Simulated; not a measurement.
# A ladder of settings on Zr2CO2 MXene, 4 layers (80 atoms), part 2 of 3

Aim: see how far forces, energy and gap of Zr2CO2 MXene, 4 layers (80 atoms) move when the settings change, and what each change costs. A setting counts as converged where the r.m.s. difference of forces stays under 1 % of the r.m.s. force.

Kohn-Sham DFT, PBE+D4, PAW (set soft_2), plane waves.

The cell: 16 C, 32 Zr and 32 O. The cell is under 6 Å thick along two periodic directions.

So far. Step 3 (Cutoff 600 eV): Forces differ from the reference by 0.52 meV/Å r.m.s., 0.13 % of their size, well within a tolerance of 1 %; the energy by -3.0 meV/atom. It took 5.6 min and 12 cycles; the reference's time can't be set against it, since the two runs asked for unlike analyses.

## (4) Isolated slab (cell lengthened by the program)

Periodic images along the normal couple through the vacuum; this run cuts them off.

input.yaml reads:

```yaml
crystal:
  lattice:
    - [6.7524, 0.0, 0.0]
    - [-3.3762, 5.84775, 0.0]
    - [0.0, 0.0, 40.78]
  atoms:
    [... the 80 atom lines of step 2 ...]
  periodic: [true, true, false]
kpoints:
  mp_grid: { grid: [2, 2, 1] }
hamiltonian:
  xc: pbe
  dispersion: d4
scf:
  occupations: { method: fixed }
output:
  forces: true
  populations: intrinsic
  dos:
    method: { smearing: { sigma: 0.08 } }
    de: 0.1
    projected:
      site_lists:
        C: [C]
        O: [O]
        Zr: [Zr]
        layer_1: [0, 1, 2, 3, 4, 5, 6, 7, 8, 9, 10, 11, 12, 13, 14, 15, 16, 17, 18, 19]
        layer_2: [20, 21, 22, 23, 24, 25, 26, 27, 28, 29, 30, 31, 32, 33, 34, 35, 36, 37, 38, 39]
        layer_3: [40, 41, 42, 43, 44, 45, 46, 47, 48, 49, 50, 51, 52, 53, 54, 55, 56, 57, 58, 59]
        layer_4: [60, 61, 62, 63, 64, 65, 66, 67, 68, 69, 70, 71, 72, 73, 74, 75, 76, 77, 78, 79]
  eigenvalues: true
  write_density: true
  write_potential: true
  volumetric_format: npy
```

Started as:

```sh
$ dft run input.yaml --threads 4 --pin off --max-ram 8192MiB --backend cpu --events-out ev --progress --plain --runs-dir out
```

Numbers of over 12 decimals in the logs are rounded to 6 here.

The log of the run:

```text
Warning: crystal.periodic: the lattice vector that does not repeat stood 0.000° off the slab's normal, 40.780 Å along it as the deck builds it. The run solves the slab on a vector along the normal, 77.391 Å long, with every atom where it was (on the deck's vector they left 13.98 Å outside them, and the widest stretch free of ions among them is 2.81 Å). [...]
crystal.periodic: the lattice vector that does not repeat stood 0.000° off the slab's normal, 40.780 Å along it as the deck builds it. The run solves the slab on a vector along the normal, 77.391 Å long, with every atom where it was (on the deck's vector they left 13.98 Å outside them, [...]
[...]
Crystal: 80 atoms, lattice volume = 3055.905 Å³
Basis set: ecut = 420 eV, 59875 PW (Γ), exchange–correlation on 96×96×1080 points (8 copies of the dense FFT grid, shifted against one another)
Bands: 400, of which v1, the nominal top of the filled ones, is band 320 counted from 1 (319 counted from 0)
Symmetry: 1 space group operations
[...]
k-points: 4
[...]
SCF iter   1: F=—  HF=-156164.589149 eV  |F-HF|=—  |Δ(HF+E_count)|=         —  Δρ=4.03e-3  dr2=8.55e-1  ethr=1.77e-3  ⟨swp⟩=7.0  Hψ=7023  notcnv=0  defer=290
[...]
SCF iter  11: F=—  HF=-156164.458194 eV  |F-HF|=—  |Δ(HF+E_count)|=   1.22e-7  Δρ=1.86e-6  dr2=1.17e-7  ethr=1.17e-10  ⟨swp⟩=3.2  Hψ=2648  notcnv=0  defer=299
SCF iter  12: F=-156164.458194 eV  HF=-156164.458194 eV  |F-HF|=3.29e-8  |Δ(HF+E_count)|=   5.35e-8  Δρ=1.04e-6  dr2=4.54e-8  ethr=1.56e-11  ⟨swp⟩=30.5  Hψ=20234  notcnv=0
SCF 1 converged in 12 iterations: F = -156164.458194 eV  dr2 = 4.54e-8
[...]
SCF converged after 12 iterations
[...]
Free energy (F): -156164.458194 eV
[...]
Internal energy: -156164.458194 eV  (E = F + TS)
E sigma→0 (E₀):  -156164.458194 eV
Fermi energy:    -5.412716 eV
[...]
Σ components = -156164.458194   (vs F -156164.458194, Δ=0.00e0)
--- Forces (eV/Å), atoms counted from 1 ---
  atom   1  C     -0.22835920    -0.05461572    -0.19522660
  atom   2  Zr     0.16058639     0.01349405     0.55861866
  atom   3  Zr    -0.11524843     0.36633457    -0.65371078
  atom   4  O     -0.04132922     0.09690666    -0.70009433
[...]
atom  80  O      0.06708853    -0.00326157     0.94146862
  max |Σ_I F_I| component: 3.30e-4 eV/Å
--- Band table (eV) ---
[...]
° read free of the cell's end (the report's vacuum.weakly_bound_levels)
--- intrinsic populations: 80 sites ---
  site symbol       q [e]
     0      C      4.9764
     1     Zr     10.8231
     2     Zr     10.8172
[...]
79      O      6.6855
  spilling = -0.000000 (of n_electrons = 640.000000)
```

The job ended after 7.8 min (4 threads of Arm Neoverse V1, shared host; peak memory 7.5 GiB; 30 min of CPU time).

The program notes that it cut back its work space to fit the memory limit and it set the height of the cell itself.

Forces differ from the reference by 2.0 meV/Å r.m.s., 0.49 % of their size; the energy by +0.11 meV/atom and the gap by -0.019 eV. It took 2.3 times the reference's time (shared host, so rough).

Read from the output:

| Quantity | Value |
| --- | --- |
| free energy | -156164.4582 eV |
| free energy per atom | -1952.0557 eV/atom |
| SCF cycles | 12 |
| r.m.s. force component | 0.4166 eV/Å |
| longest force | 1.245 eV/Å |
| Fermi energy | -5.413 eV |
| gap (highest filled to lowest empty level) | 0.7967 eV |
| potential 4.5 Å over the upper face | 5.342 eV |
| potential 4.5 Å under the lower face | 5.483 eV |

Length of the force by element:

```
element  coordination  atoms  mean length of the force (eV/Å)  spread   least   most
      C           all     16                            0.211   0.107  0.0641  0.474
      O           all     32                            0.758   0.160   0.422   1.05
     Zr           all     32                            0.794   0.205   0.416   1.24
```

Intrinsic-atomic-orbital charges by element:

```
element  coordination  atoms  mean charge (e)  spread   least    most
      C           all     16           -0.975   0.002  -0.978  -0.971
      O           all     32           -0.690  0.0045  -0.698  -0.682
     Zr           all     32             1.18  0.0066    1.17    1.20
```

By region:

```
 region  atoms  mean length of the force (eV/Å)  net charge (e)
layer 1     20                            0.637               0
layer 2     20                            0.549               0
layer 3     20                            0.798               0
layer 4     20                            0.669               0
```

States in the cell by windows of 1 eV, zero at the Fermi level; the larger projections on atomic orbitals stand beside the total:

```
from (eV)  to (eV)  total  Zr d   O p  layer 4  layer 3  layer 1  layer 2
      -14      -10    0.0   0.0   0.0      0.0      0.0      0.0      0.0
      -10       -9   22.7   4.3   0.3      7.1      7.1      4.7      3.8
       -9       -8    9.3   2.4   0.1      0.9      0.9      3.3      4.1
       -8       -6    0.0   0.0   0.0      0.0      0.0      0.0      0.0
       -6       -5    7.9   2.4   3.7      2.5      2.0      1.7      1.8
       -5       -4   95.8  23.5  61.5     26.6     23.9     23.1     21.8
       -4       -3   87.4  14.9  63.4     18.6     21.7     22.7     23.7
       -3       -2   28.3   8.3   6.9      8.6      8.1      6.4      4.8
       -2       -1   47.8  11.8  12.3     11.7     12.2     11.6     11.7
       -1        0   19.8   3.8   5.6      3.3      3.6      5.7      7.0
        0        1    4.4   2.4   1.3      1.3      1.4      0.8      0.9
        1        2   28.1  22.1   4.2      7.0      6.8      7.0      6.7
        2        3   25.1  19.9   2.5      6.7      6.6      5.8      5.5
```

The curve was stored every 0.100 eV, coarse against its broadening of 0.08 eV, so these counts are rough.

With fixed occupations the program's Fermi level is the highest filled level.

Between -26 and -14 eV lie 64 more states.

The stored curve holds about 384 of the 640 electrons; the rest, give or take the few that broadening carries across the Fermi level, lie in deeper levels below its range.

The levels nearest the highest filled one (over half full), pooled over k-points and spins:

```
level less the highest filled one (eV)  occupation
                                -0.204           2
                                -0.187           2
                               -0.0836           2
                               -0.0626           2
                               -0.0171           2
                                     0           2
                                 0.797           0
                                 0.835           0
                                 0.842           0
                                 0.868           0
                                 0.916           0
                                 0.922           0
```

Planar average of the electrostatic potential energy along the normal, with the Fermi level as zero, after a running mean with a triangular window 4 Å wide at its base:

```
height (Å)  potential energy (eV)
       0.0                   5.48
       2.1                   5.48
       4.4                   5.38
       6.6                  -2.86
       8.9                  -9.03
      11.0                  -8.51
      13.2                   0.78
      15.5                  -9.48
      17.6                  -9.37
      19.9                  -0.49
      22.1                  -7.42
      24.2                  -9.15
      26.5                  -4.64
      28.7                  -2.35
      31.0                  -9.25
      33.1                  -9.02
      35.3                   3.31
      37.5                   5.34
      39.7                   5.34
      42.0                   5.34
      44.1                   5.34
      46.3                   5.34
      48.6                   5.34
      50.7                   5.34
      53.0                   5.34
      55.2                   5.34
      57.3                   5.35
      59.6                   5.44
      61.8                   5.48
      64.1                   5.48
      66.2                   5.48
      68.4                   5.48
      70.7                   5.48
      72.8                   5.48
      75.1                   5.48
      77.2                   5.48
```

## (5) Γ point alone

Γ alone is the cheapest sampling; it is sound only if the cell is large enough.

input.yaml: that of step 4 with these lines changed.

```diff
@@ -7,5 +7,4 @@
     [... the 80 atom lines of step 2 ...]
-  periodic: [true, true, false]
 kpoints:
-  mp_grid: { grid: [2, 2, 1] }
+  mp_grid: { grid: [1, 1, 1] }
 hamiltonian:
@@ -17,5 +16,5 @@
   forces: true
-  populations: intrinsic
+  populations: true
   dos:
-    method: { smearing: { sigma: 0.08 } }
+    method: { smearing: { sigma: 0.15 } }
     de: 0.1
@@ -31,4 +30 @@
   eigenvalues: true
-  write_density: true
-  write_potential: true
-  volumetric_format: npy
```

The log of the run:

```text
[...]
Crystal: 80 atoms, lattice volume = 1610.253 Å³
Basis set: ecut = 420 eV, 31517 PW (Γ), exchange–correlation on 96×96×576 points (8 copies of the dense FFT grid, shifted against one another)
Bands: 400, of which v1, the nominal top of the filled ones, is band 320 counted from 1 (319 counted from 0)
Symmetry: 1 space group operations
[...]
k-points: 1
[...]
SCF iter   1: F=—  HF=-156148.365668 eV  |F-HF|=—  |Δ(HF+E_count)|=         —  Δρ=1.76e-2  dr2=8.45e0  ethr=1.77e-3  ⟨swp⟩=4.0  Hψ=1318  notcnv=0  defer=68
[...]
SCF iter  13: F=-156146.576728 eV  HF=-156146.576728 eV  |F-HF|=3.85e-8  |Δ(HF+E_count)|=   1.30e-8  Δρ=1.77e-6  dr2=7.76e-8  ethr=1.56e-11  ⟨swp⟩=15.0  Hψ=2140  notcnv=0
SCF 1 converged in 13 iterations: F = -156146.576728 eV  dr2 = 7.76e-8
[...]
SCF converged after 13 iterations
Free energy (F): -156146.576728 eV
[...]
Internal energy: -156146.576728 eV  (E = F + TS)
E sigma→0 (E₀):  -156146.576728 eV
Fermi energy:    6.349374 eV
[...]
--- Forces (eV/Å), atoms counted from 1 ---
  atom   1  C     -0.01795825    -0.16304308    -0.16844443
  atom   2  Zr     0.10647575     0.11903464     0.23058077
  atom   3  Zr    -0.16763366     0.27499499    -0.20625913
  atom   4  O      0.00759416     0.09683279    -0.57966679
  atom   5  O     -0.09286953    -0.24079230     0.51787937
  atom   6  C     -0.20448538    -0.18912394    -0.18836111
  atom   7  Zr    -0.08960878     0.04798721     0.34642251
  atom   8  Zr     0.13596179    -0.11409772    -0.07921384
  atom   9  O      0.07587196    -0.06210783    -0.55385031
  atom  10  O      0.13453306    -0.04100546     0.40249379
  atom  11  C      0.24953581     0.36534211    -0.25088147
  atom  12  Zr    -0.14002076     0.10111713     0.38947576
  atom  13  Zr    -0.07970258     0.09732427    -0.31664723
  atom  14  O     -0.02916107    -0.05634540    -0.72337071
[...]
atom  79  O     -0.06234529    -0.10089283    -0.43599382
  atom  80  O      0.12727392    -0.05665361     0.81381780
  max |Σ_I F_I| component: 3.97e-4 eV/Å
--- Band table (eV) ---
[...]
--- Löwdin populations: 80 sites ---
  site symbol       q [e]
     0      C      5.1090
     1     Zr     10.6231
     2     Zr     10.6162
[...]
79      O      6.7106
  spilling = 0.005397 (of n_electrons = 640.000000)
```

Elapsed: 42 s, on 4 threads; peak memory 2.1 GiB; 2.5 min of CPU time.

Forces differ from the reference by 175 meV/Å r.m.s., 42 % of their size, far over a tolerance of 1 %; the energy by +224 meV/atom and the gap by -0.28 eV. The setting is coarser than the default on purpose.

## (6) Accuracy high

The program's preset is set to high. The cutoff stays at 420 eV, so this doesn't test the plane-wave basis.

input.yaml: that of step 5 with these lines changed.

```diff
@@ -8,3 +8,3 @@
 kpoints:
-  mp_grid: { grid: [1, 1, 1] }
+  mp_grid: { grid: [2, 2, 1] }
 hamiltonian:
@@ -18,3 +18,3 @@
   dos:
-    method: { smearing: { sigma: 0.15 } }
+    method: { smearing: { sigma: 0.1 } }
     de: 0.1
@@ -30 +30,2 @@
   eigenvalues: true
+accuracy: high
```

The log of the run:

```text
[...]
Crystal: 80 atoms, lattice volume = 1610.253 Å³
Basis set: ecut = 420 eV, 31517 PW (Γ), exchange–correlation on 108×108×640 points (8 copies of the dense FFT grid, shifted against one another)
Bands: 400, of which v1, the nominal top of the filled ones, is band 320 counted from 1 (319 counted from 0)
Symmetry: 1 space group operations
[...]
k-points: 4
[...]
SCF iter   1: F=—  HF=-156164.602574 eV  |F-HF|=—  |Δ(HF+E_count)|=         —  Δρ=5.62e-3  dr2=8.73e-1  ethr=1.77e-3  ⟨swp⟩=4.0  Hψ=5254  notcnv=0  defer=284
[...]
SCF iter  11: F=—  HF=-156164.467383 eV  |F-HF|=—  |Δ(HF+E_count)|=   9.82e-8  Δρ=2.80e-6  dr2=2.02e-7  ethr=1.52e-10  ⟨swp⟩=2.8  Hψ=2184  notcnv=0  defer=284
SCF iter  12: F=-156164.467383 eV  HF=-156164.467383 eV  |F-HF|=6.75e-9  |Δ(HF+E_count)|=   1.92e-8  Δρ=9.40e-7  dr2=2.49e-8  ethr=1.56e-11  ⟨swp⟩=14.8  Hψ=7903  notcnv=0
SCF 1 converged in 12 iterations: F = -156164.467383 eV  dr2 = 2.49e-8
[...]
SCF converged after 12 iterations
Free energy (F): -156164.467383 eV
[...]
Internal energy: -156164.467383 eV  (E = F + TS)
E sigma→0 (E₀):  -156164.467383 eV
Fermi energy:    6.056151 eV
[...]
Σ components = -156164.467383   (vs F -156164.467383, Δ=0.00e0)
--- Forces (eV/Å), atoms counted from 1 ---
  atom   1  C     -0.22835897    -0.05460541    -0.19783967
  atom   2  Zr     0.16060506     0.01347845     0.56270104
  atom   3  Zr    -0.11525899     0.36634012    -0.64921776
  atom   4  O     -0.04132291     0.09689523    -0.70293478
[...]
atom  80  O      0.06708812    -0.00326947     0.93851713
  max |Σ_I F_I| component: 2.70e-5 eV/Å
--- Band table (eV) ---
[...]
--- Löwdin populations: 80 sites ---
  site symbol       q [e]
     0      C      4.9246
     1     Zr     10.8075
     2     Zr     10.8013
[...]
79      O      6.6452
  spilling = 0.004092 (of n_electrons = 640.000000)
```

Run time: 3.1 min. Hardware: 4 threads; peak memory 5.5 GiB.

Forces differ from the reference by 0.004 meV/Å r.m.s., 0.001 % of their size, well within a tolerance of 1 %.

## (7) The ladder side by side

Each row is set against the plane-wave reference (Kohn-Sham DFT, PBE+D4, PAW (set soft_2), plane waves; r.m.s. force component 0.417 eV/Å). Energies are set beside the reference only for runs with its functional, potentials and electron count. Times are for 4 threads of Arm Neoverse V1, shared host. The reference's time includes grids, which some other runs skip.

```
                                           run  Δ force, r.m.s. (meV/Å)  share of r.m.s. force (%)  Δ energy (meV/atom)  Δ gap (eV)  cycles     time  host memory (GiB)
                                     reference                        -                          -                    -           -      12  3.3 min                6.5
                                 cutoff 600 eV                    0.522                      0.125                -3.03     -2.0e-4      12  5.6 min                6.8
isolated slab (cell lengthened by the program)                     2.04                      0.489                0.115     -0.0191      12  7.8 min                7.5
                                 Γ point alone                      175                       42.0                  224      -0.282      13     42 s                2.1
                                 accuracy high                    0.004                      0.001                    0           0      12  3.1 min                5.5
```

(Part 2 of 3 ends here.)

[Logs are printed without paths, hosts, clocks, repeated set-up lines and the standing remarks that a program may print on its own settings, such as how far it seeks lower states.]

[Hosts, paths, dates, database ids (printed as entryN), source tags and the programs' standing remarks are cut or masked in the printed files.]
